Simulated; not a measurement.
# Calculated records

Random alloy of the monolayer 2H WS2-WSe2 line, x = 0.24 (75 atoms): from LDA to hybrid functionals. The cell holds 75 atoms: 25 W, 38 S and 12 Se. Cell: a = 16.075 Å, b = 16.075 Å, c = 18.500 Å, α = 90.0°, β = 90.0°, γ = 120.0°. It derives from WS2 (monolayer 2H WS2-WSe2) and WSe2, repeated 5×5×1. monolayer 2H WS2-WSe2: 75 atoms, 12 of 50 S sites given to Se at random, cell and internal coordinates interpolated linearly between the end members (Vegard's rule); not relaxed, displaced by a Gaussian of 0.02 A. Lattice constants are starting values near those of PBE. Vacuum lies along c. The calculation used Kohn-Sham DFT, PBE, PAW (set soft_2), plane waves (and 4 further levels or steps), with cutoff 420 eV, 1×1×1 k-mesh, Gaussian occupations, smearing width 0.025 eV, threads 4, repeats 1×1×1, PAW set soft 2 in one of its runs. The free energy per atom is -4794.4249 eV/atom. The r.m.s. force component is 0.875 eV/Å, the spacing of highest filled and lowest empty level is 2.075 eV and the potential in mid-vacuum, over the Fermi level is 4.644 eV. The wall time of the 5 DFT runs is 20 min. It took 5 runs, 20 min in all on 4 threads of AMD EPYC 7R13 (Zen 3), shared host (the runs of this entry). In order of size, the gap is 2.05 eV (LDA), 2.07 eV (PBEsol), 2.07 eV (PBE), 2.21 eV (r2SCAN) and 2.67 eV (HSE06). Among the changes of functional, dispersion, potentials or spin set against this reference, functional LDA moves the forces most, by 321 meV/Å r.m.s. (37 %). One k-point samples the zone, so gaps and level spacings can miss the band edges. The potential stands 5.67 eV above the highest filled level over the upper face and 5.69 eV under the lower one, a reading of the ionisation potential at this level on the run's k-points, but a rough one: there is no dipole correction, and the values are taken inside the vacuum, not at the faces. The geometry was built by rule, was displaced at random and isn't relaxed at this level: its force components are 0.88 eV/Å r.m.s. The host structure and its lattice constant were typed by rule, without a check against the phase diagram. The levels lack spin–orbit coupling, which is large for the heavy elements here.

[Hosts, paths, dates, database ids (printed as entryN), source tags and the programs' standing remarks are cut or masked in the printed files.]
